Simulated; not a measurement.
# Metal on semiconductor: SiC/Zr, part 5 of 5

Wanted: barrier heights, local density of states and T(E) for SiC/Zr. The semiconductor is SiC zinc blende(111), undoped, with its far face capped by hydrogen, and the metal is Zr hcp(0001), with SiC wurtzite(0001) between them (whole bilayers). After relaxation the nearest pair at the metal is Zr–Si at 2.82 Å, at a slant. The common net has a side of 3.097 Å, which strains the semiconductor by +0.0 %, the layer between by +0.2 % and the metal by -4.1 %, against typed lattice constants near PBE's. The first steps treat the bulk crystals alone.

PBE DFT, plane waves, PAW files (the session's first sound run).

So far, transmission at the Fermi level (a spin, zone mean): step 5 (the contact's transmission, atomic planes in the barrier 8 …, PBE) 3.1e-4; step 6 (43 atoms, atomic planes in the barrier 16, gap between the …, PBE) 1.7e-6; step 7 (r2SCAN, cutoff 500 eV) 4.7e-5. Also channels of the lower lead: step 5 0.00926; step 7 0.00926.

## 8. A repeat with changed settings: basis.xc_grid = 4

This step: PBE DFT, plane waves, PAW files; ballistic transmission by layer matching between semi-infinite leads; changed: basis.xc_grid = 4.

It is meant to test whether the numerical route changes the result or only the time. Where the input is shown as a difference, that is against the step before, not the twin.

File input.yaml:

```yaml
crystal:
  lattice:
    - [3.097, 0.0, 0.0]
    - [-1.5485, 2.6820806755, 0.0]
    - [0.0, 0.0, 72.9494585305]
  atoms:
    - { symbol: C, position: [0.66666667, 0.33333333, 0.1110357796] }
    - { symbol: Si, position: [0.0, 0.0, 0.1197008108] }
    - { symbol: C, position: [0.0, 0.0, 0.1456991271] }
    - { symbol: Si, position: [0.33333333, 0.66666667, 0.1543641583] }
    - { symbol: C, position: [0.33333333, 0.66666667, 0.1803624746] }
    - { symbol: Si, position: [0.66666667, 0.33333333, 0.1890275058] }
    - { symbol: C, position: [0.66666667, 0.33333333, 0.2150258221] }
    - { symbol: Si, position: [0.0, 0.0, 0.2236908533] }
    - { symbol: C, position: [0.0, 0.0, 0.2496891696] }
    - { symbol: Si, position: [0.33333333, 0.66666667, 0.2583542008] }
    - { symbol: C, position: [0.33333333, 0.66666667, 0.2843525171] }
    - { symbol: Si, position: [0.66666667, 0.33333333, 0.2930175483] }
    - { symbol: C, position: [0.66666667, 0.33333333, 0.319021687] }
    - { symbol: Si, position: [0.0, 0.0, 0.3276626445] }
    - { symbol: C, position: [0.0, 0.0, 0.3536748369] }
    - { symbol: Si, position: [0.33333333, 0.66666667, 0.3623736284] }
    - { symbol: C, position: [0.33333333, 0.66666667, 0.3884667222] }
    - { symbol: Si, position: [0.0, 0.0, 0.397152276] }
    - { symbol: C, position: [0.0, 0.0, 0.4232509128] }
    - { symbol: Si, position: [0.33333333, 0.66666667, 0.4319192558] }
    - { symbol: C, position: [0.33333333, 0.66666667, 0.4579739168] }
    - { symbol: Si, position: [0.0, 0.0, 0.4668033005] }
    - { symbol: Zr, position: [0.33333333, 0.66666667, 0.4966879543] }
    - { symbol: Zr, position: [0.66666667, 0.33333333, 0.5335363105] }
    - { symbol: Zr, position: [0.33333333, 0.66666667, 0.5710720137] }
    - { symbol: Zr, position: [0.66666667, 0.33333333, 0.608068807] }
    - { symbol: Zr, position: [0.33333333, 0.66666667, 0.6450656003] }
    - { symbol: Zr, position: [0.66666667, 0.33333333, 0.6820623936] }
    - { symbol: Zr, position: [0.33333333, 0.66666667, 0.7190591869] }
    - { symbol: Zr, position: [0.66666667, 0.33333333, 0.7560559802] }
    - { symbol: Zr, position: [0.33333333, 0.66666667, 0.7930527735] }
    - { symbol: Zr, position: [0.66666667, 0.33333333, 0.8300495668] }
    - { symbol: Zr, position: [0.33333333, 0.66666667, 0.8670463601] }
    - { symbol: Zr, position: [0.66666667, 0.33333333, 0.9040431534] }
    - { symbol: H, position: [0.66666667, 0.33333333, 0.0959568466] }
kpoints:
  mp_grid: { grid: [12, 12, 1] }
scf:
  occupations: { method: fermi_dirac, width: 0.1 }
  max_iter: 150
hamiltonian:
  xc: pbe
efield:
  axis: 3
  dipole_correction: true
output:
  transmission:
    kmesh: [18, 18]
    e_range: [-2.5, 2.5]
    de: 0.05
    leads: [[5, 7], [28, 30]]
  dos: { projected: true, e_range: [-6, 5], de: 0.05 }
  write_potential: true
  write_density: true
  volumetric_format: npy
basis:
  xc_grid: 4
```

Launch:

```
$ dft run input.yaml --threads 4 --pin off --max-ram 10240MiB --backend cpu --events-out ev --progress --plain --runs-dir out
```

Numbers of over 12 decimals in the logs are rounded to 6 here.

The log of the run:

```text
[...]
Crystal: 35 atoms, lattice volume = 605.948 Å³
Basis set: ecut = 420 eV, 11787 PW (Γ), exchange–correlation on 96×96×2000 points (64 copies of the dense FFT grid, shifted against one another)
Bands: 152, of which v1, the nominal top of the filled ones, is band 117 counted from 1 (116 counted from 0)
Symmetry: 6 space group operations
[...]
k-points: 19 of 144 (time reversal used)
[...]
SCF iter   1: F=—  HF=-59979.673113 eV  |F-HF|=—  |Δ(HF+E_count)|=         —  Δρ=4.67e-3  dr2=6.90e0  ethr=1.77e-3  p=-0.086 e·Å  D=-2.57e-2 V/Å  ΔV_dip=1.87 eV  dr2_dipole=1.04e-1  V_vac-E_F(+/−)=4.26/2.52 eV  ⟨swp⟩=11.3  Hψ=15890  notcnv=0  defer=11
[...]
SCF iter  18: F=-59979.609282 eV  HF=-59979.609282 eV  |F-HF|=1.99e-8  |Δ(HF+E_count)|=   1.64e-8  Δρ=1.21e-6  dr2=3.92e-8  ethr=4.29e-11  p=-0.062 e·Å  D=-1.84e-2 V/Å  ΔV_dip=1.34 eV  dr2_dipole=4.45e-11  V_vac-E_F(+/−)=4.07/2.87 eV  ⟨swp⟩=23.8  Hψ=8448  notcnv=0
[...]
SCF 1 converged in 18 iterations: F = -59979.609282 eV  dr2 = 3.92e-8
[...]
transmission: 237 of 2368 steps passed
transmission: 474 of 2368 steps passed
[...]
transmission: 2368 of 2368 steps passed
[...]
SCF converged after 18 iterations
Free energy (F): -59979.609282 eV
[...]
Internal energy: -59979.114439 eV  (E = F + TS)
E sigma→0 (E₀):  -59979.361861 eV
Entropy (-TS):   -0.494843 eV (-14.138 meV/atom)
Fermi energy:    9.979229 eV
Dipole field:    D = -0.018435 V/Å  (p = -0.061732 e·Å, saw-weighted, corrected)
Work function:   Φ+ = 4.0737 eV (in doubt: plateau slope 8.8e-1 eV/Å)   Φ− = 2.8685 eV (in doubt: plateau slope 1.4e-2 eV/Å)
[...]
--- Band table (eV; the first three rows and the last of 19) ---
  k-point 0: bands = [... 113 lower, 10.2770, 10.4603, 10.5814, 10.6327, 11.0211, 11.0211, 11.0264, 11.0264, ... 31 higher]
  k-point 1: bands = [... 113 lower, 10.2066, 10.2536, 10.3446, 10.4933, 10.7703, 10.7899, 10.8135, 10.8709, ... 31 higher]
  k-point 2: bands = [... 113 lower, 9.9518, 10.0007, 10.0627, 10.1822, 10.2407, 10.3410, 10.4184, 10.5270, ... 31 higher]
  k-point 18: bands = [... 113 lower, 9.1414, 9.3187, 9.3985, 9.4518, 10.0885, 10.0962, 10.0988, 10.1047, ... 31 higher]
--- Transmission ---
  basis      : 73 plane waves across, 64 finite elements along
  points     : 37, standing for a mesh of 18 x 18
[...]
channels       : 9.259259e-3 a spin
[...]
slowest decay  : 0.0804 /Å at (0.4444, 0.0000)
[...]
channels       : 7.191358e-1 a spin
[...]
slowest decay  : 0.0081 /Å at (0.1667, 0.0556)
  junction   : crystal 0 to crystal 1, 19.48 to 49.10 Å
    transmission   : 3.072702e-4 a spin
[...]
```

Elapsed: 4.3 min, on 4 threads of Arm Neoverse V2, shared host; peak memory 3.7 GiB.

This step gave:

```
free energy                                         : -59979.6093 eV
Fermi energy                                        : 9.979 eV
transmission at the Fermi level (a spin, zone mean) : 3.07e-4
channels of the upper lead                          : 0.7191
potential step in the lower lead                    : 50 meV
potential step in the upper lead                    : 7.5 meV
```

One spin. Table of transmission, zone mean by energy, zero at the Fermi level:

```csv
energy (eV),"transmission, zone mean"
-2.50,0.205
-2.35,0.114
-2.25,0.0737
-2.10,0.0184
-1.95,0.00297
-1.80,3.4e-4
-1.70,2.6e-4
-1.55,0
-1.40,0
-1.30,0
-1.15,0
-1.00,0
-0.90,0
-0.75,0
-0.60,0
-0.45,0
-0.35,0
-0.20,0
-0.05,0
0.00,3.1e-4
0.05,4.0e-4
0.20,4.4e-4
0.35,0
0.45,0.00160
0.60,0.00488
0.75,0.00728
0.90,0.00486
1.00,0.00512
1.15,0.00492
1.30,0.00481
1.40,0.00575
1.55,0.0153
1.70,0.0324
1.80,0.0356
1.90,0.0643
1.95,0.0639
2.10,0.0656
2.25,0.0988
2.35,0.0800
2.45,0.107
2.50,0.0949
```

One spin. Open channels, zone mean against energy, zero at the Fermi level:

```csv
energy (eV),lower lead,upper lead
-2.400,0.972,0.833
-2.200,0.75,0.917
-2.000,0.509,0.75
-1.800,0.361,0.590
-1.600,0.157,0.590
-1.400,0,0.645
-1.200,0,0.787
-1.000,0,0.991
-0.800,0,1.18
-0.600,0,1.32
-0.400,0,0.917
-0.200,0,0.682
0.000,0.00926,0.719
0.200,0.0648,1.13
0.400,0.0648,1.21
0.600,0.139,1.16
0.800,0.176,1.12
1.000,0.213,0.991
1.200,0.306,0.840
1.400,0.343,1.02
1.600,0.472,0.997
1.800,0.528,1.13
2.000,0.602,1.26
2.200,0.639,1.20
2.400,0.769,1.13
```

Transmission over k1 and k2. At 0.0000 eV from the Fermi level.

Ten even steps from '_' (0.00 × 1e-2) to '@' (3.32 × 1e-2):
```
____________________________________
____________________________________
____________________________________
____________________________________
____________________________________
____________________________________
____________________________________
____________________________________
@@__________________________________
____________________________________
____________________________________
____________________________________
____________________________________
____________________________________
____________________________________
____________________________________
____________________________________
@@________________@@________________
```
Columns: k1 (b1) from -0.5 to 0.444; rows upwards: k2 (b2) from -0.5 to 0.444.

Projected DOS an atom over height of the atomic layer and energy from the Fermi level. Layers: H C Si C Si C Si C Si C Si C Si C Si C Si C Si C Si C Si Zr Zr Zr Zr Zr Zr Zr Zr Zr Zr Zr Zr; projections on atoms miss part of the total, and the computed bands can run out at the top of the range; a column is the mean of 3 neighbouring layers, the last of those left over.

Values in states/eV, 22 rows by 12 columns, each cell a mean:
```
0.17 0.17 0.17 0.15 0.17 0.19 0.21 0.37 0.79 0.81 0.78 0.95
0.08 0.12 0.17 0.13 0.18 0.23 0.36 0.57 0.99 0.91 0.92 1.26
0.04 0.10 0.09 0.10 0.12 0.15 0.13 0.50 1.15 1.21 1.23 1.25
0.02 0.06 0.07 0.06 0.08 0.05 0.04 0.42 1.19 1.18 1.18 1.00
0.02 0.05 0.07 0.06 0.08 0.05 0.02 0.36 1.15 1.31 1.31 1.29
0.01 0.04 0.05 0.05 0.06 0.03 0.02 0.56 1.61 1.62 1.57 1.69
0.00 0.01 0.01 0.02 0.02 0.01 0.01 0.49 1.49 1.53 1.55 1.73
0.00 0.00 0.00 0.00 0.00 0.00 0.01 0.29 0.84 0.75 0.78 1.40
0.00 0.00 0.00 0.00 0.00 0.00 0.02 0.61 1.45 1.46 1.39 1.29
0.00 0.00 0.00 0.00 0.00 0.00 0.02 0.45 1.38 1.27 1.39 1.57
0.07 0.06 0.03 0.04 0.01 0.02 0.02 0.27 1.11 1.15 1.09 0.98
0.16 0.22 0.16 0.25 0.11 0.16 0.10 0.32 1.14 1.13 1.14 1.18
0.24 0.43 0.29 0.41 0.25 0.35 0.22 0.64 1.29 1.27 1.26 1.24
0.29 0.57 0.41 0.56 0.34 0.45 0.33 0.90 1.10 1.11 1.13 0.98
0.35 0.67 0.42 0.62 0.46 0.61 0.37 0.54 0.59 0.69 0.67 0.44
0.31 0.61 0.43 0.60 0.45 0.67 0.48 0.40 0.30 0.32 0.33 0.24
0.36 0.62 0.46 0.59 0.46 0.70 0.52 0.42 0.19 0.18 0.18 0.18
0.32 0.64 0.52 0.60 0.45 0.58 0.50 0.39 0.13 0.14 0.14 0.11
0.30 0.58 0.45 0.58 0.47 0.51 0.42 0.35 0.09 0.09 0.08 0.09
0.34 0.49 0.37 0.48 0.42 0.49 0.38 0.32 0.09 0.09 0.10 0.06
0.33 0.38 0.35 0.41 0.37 0.44 0.36 0.31 0.03 0.05 0.04 0.01
0.35 0.30 0.31 0.37 0.32 0.33 0.27 0.23 0.00 0.00 0.00 0.00
```
Columns: height of the atomic layer (Å) from 7.94 to 64.6 (not evenly spaced); rows upwards: energy from the Fermi level (eV) from -6 to 2.8.

The mean transmission between -2.50 and +2.50 eV is 0.0225 against 0.0225 in the twin: no change within 1 %. At one or more of this run's solves the program warned of density in the dipole ramp over its bound, where dipole, forces and levels can be off.

## 9. Outcome

- valence edge of the semiconductor lead against the Fermi level, 8 planes: -1.45 eV
- conduction edge of the semiconductor lead against the Fermi level, 8 planes: +0.00 eV
- valence edge of the semiconductor lead against the Fermi level, 16 planes: -1.45 eV
- conduction edge of the semiconductor lead against the Fermi level, 16 planes: -0.05 eV
- valence edge of the semiconductor lead against the Fermi level, r2SCAN: -1.75 eV
- conduction edge of the semiconductor lead against the Fermi level, r2SCAN: +0.00 eV

**Reading.** The metal's Fermi level lies at the conduction edge of the semiconductor (edges at -1.45 and +0.00 eV), so no Schottky barrier is left for electrons in the semiconductor, and the layer between limits the current. The edges are read from the typed mesh and energy grid, to 0.05 eV at best; the semiconductor's potential still steps by 50 meV a period, so they depend on where the lead is cut. Adding 8 atomic planes to the layer under the metal moves the conduction edge by -0.05 eV, about one grid step or less. r2SCAN moves the edges to -1.75 and +0.00 eV, 1.75 eV apart on the grid against 1.45 eV. The semiconductor is undoped and only a few nanometres thick, with its far face capped by hydrogen. A semilocal functional narrows gaps, and the two barriers add up to the gap, so their sum is too small. No spin-orbit coupling, phonons, disorder or image charges enter; the interfaces are ordered, one cell wide and lattice-matched by strain. Semilocal gaps are too small, which can bring a band edge of the barrier nearer to the Fermi level than it is.

[Logs are printed without paths, hosts, clocks, repeated set-up lines and the standing remarks that a program may print on its own settings, such as how far it seeks lower states.]

[Hosts, paths, dates, database ids (printed as entryN), source tags and the programs' standing remarks are cut or masked in the printed files.]
